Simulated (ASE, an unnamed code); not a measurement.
# Settings and their price: twisted 1T-ZrS2 monolayer on bilayer, 7.34° (549 atoms)

The cell holds 549 atoms: 183 Zr and 366 S. Its edges and angles: a = 28.585 Å, b = 28.586 Å, c = 29.160 Å, α = 90.0°, β = 90.0°, γ = 120.0°. It derives from ZrS2 (1T-ZrS2). 1T-ZrS2 (a = 3.66 Å) under 1T-ZrS2 (a = 3.66 Å), monolayer on bilayer, commensurate cell of 61 unit cells a layer, twist 7.34 deg; facing planes 3.22, 3.18 Å apart; 14 Å of vacuum; layers as built, displaced by a Gaussian of 0.01 Å. Regions: layer 1, 183 atoms (61 Zr and 122 S); layer 2, 183 atoms (61 Zr and 122 S); layer 3, 183 atoms (61 Zr and 122 S). Vacuum lies along c.

Geometry: as built.

Reference run: Kohn-Sham DFT, PBE+D4, PAW (set soft_2), plane waves (unnamed code), cutoff 420 eV, Γ point, fixed occupations.

* r.m.s. force component: 0.1143 eV/Å
* gap (highest filled to lowest empty level): 1.03 eV
* SCF cycles: 10
* time: 35 s on 1 × NVIDIA GB200 with 32 threads of Arm Neoverse V2, shared host

**Question.** The same geometry is run again with each of these changes. How far do the results move, and how long does each run take?
- functional r2SCAN+D4 (500 eV)
- functional LDA (no dispersion)
- functional HSE06+D4, support functions
- functional PBEsol+D4
- functional PBE0+D4, support functions

Differences are against the plane-wave reference (Kohn-Sham DFT, PBE+D4, PAW (set soft_2), plane waves), whose r.m.s. force component is 0.114 eV/Å. Times are for 1 × NVIDIA GB200 with 32 threads of Arm Neoverse V2, shared host. The reference's time includes grids, which some other runs skip.

| run | Δ force, r.m.s. (meV/Å) | share of r.m.s. force (%) | Δ gap (eV) | cycles | time | host memory (GiB) | planned on the GPU (GiB) |
| --- | --- | --- | --- | --- | --- | --- | --- |
| reference | - | - | - | 10 | 35 s | 12 | 119 |
| functional r2SCAN+D4 (500 eV) | 34.3 | 30.0 | 0.318 | 11 | 50 s | 16 | 158 |
| functional LDA (no dispersion) | 171 | 149 | -0.123 | 12 | 31 s | 12 | 120 |
| functional HSE06+D4, support functions | 103 | 90.5 | 0.788 | 23 | 1.9 min | 11 | 53 |
| functional PBEsol+D4 | 92.3 | 80.7 | -0.0753 | 12 | 32 s | 12 | 119 |
| functional PBE0+D4, support functions | 105 | 92.0 | 1.46 | 19 | 2.3 min | 11 | 56 |

Among the changes of functional, dispersion, potentials or spin set against this reference that can be judged, functional LDA (no dispersion) moves the forces most, by 171 meV/Å r.m.s. (149 %). Left aside, for changing more than the model or being in doubt: functional HSE06+D4, support functions (103 meV/Å) and functional PBE0+D4, support functions (105 meV/Å). The gap changes by +0.79 eV with HSE06 (besides, the parameters of the dispersion term change with the functional and the basis becomes support functions). 

[Hosts, paths, dates, database ids (printed as entryN), source tags and the programs' standing remarks are cut or masked in the printed files.]
